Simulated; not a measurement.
Computed results, one entry a study.

```cif
data_incl3
_symmetry_space_group_name_H-M 'Pm-3m'
_symmetry_Int_Tables_number 221
_cell_length_a 5.0240
_cell_length_b 5.0240
_cell_length_c 5.0240
_cell_angle_alpha 90.000
_cell_angle_beta 90.000
_cell_angle_gamma 90.000
_cell_volume 126.81
loop_
_atom_site_label
_atom_site_type_symbol
_atom_site_symmetry_multiplicity
_atom_site_Wyckoff_symbol
_atom_site_fract_x
_atom_site_fract_y
_atom_site_fract_z
_atom_site_occupancy
In1 In 1 a 0.00000 0.00000 0.00000 1
Cl1 Cl 3 d 0.50000 0.00000 0.00000 1
_calc_subject 'InCl3 (model cell, started as ReO3 type): phonons and vibrational spectra'
_calc_method 'DFT PBEsol, scalar-relativistic, plane waves, PAW'
_calc_program 'unnamed code'
_calc_settings_of_one_run 'cutoff 420 eV, 8×8×8 k-mesh, 2×2×2 q-mesh, Methfessel-Paxton occupations, smearing width 0.2 eV'
_calc_cost '4 runs, 2.4 min in all on 4 threads of Arm Neoverse V2, shared host (the runs of this entry)'
_calc_notes 'The structure was built from a prototype and need not be the compound’s stable phase. The program’s warnings: vibrations at or below zero. With no gap, or one that is small against the smearing, the frequencies hang on the k mesh and the smearing, most of all near Kohn anomalies. A semilocal functional can close a gap that the real compound would have, so the metallic treatment may be an artefact of the level. The starting cell was built on a prototype and not taken from a measurement, so the phase need not exist. These are harmonic frequencies at zero temperature: anharmonic shifts, linewidths and thermal expansion are left out.'
_calc_space_group_after_relaxation_within_0p01_a 'Pm-3m'
_calc_volume_per_atom '31.7 Å³'
_calc_electronic_character 'no gap on this mesh'
_calc_highest_optical_mode_at_the_zone_centre_no_lo_to_term '262 cm⁻¹'
_calc_lowest_optical_zone_centre_mode '-55.4 cm⁻¹'
_calc_lowest_mode_on_the_q_mesh_acoustic_modes_at_gamma_apart '-89.7 cm⁻¹'
_calc_highest_frequency_on_the_path_or_at_a_solved_wavevector '337 cm⁻¹'
_calc_imaginary_modes_on_the_2x2x2_q_mesh 'yes'
```

[Logs are printed without paths, hosts, clocks, repeated set-up lines and the standing remarks that a program may print on its own settings, such as how far it seeks lower states.]

[Hosts, paths, dates, database ids (printed as entryN), source tags and the programs' standing remarks are cut or masked in the printed files.]
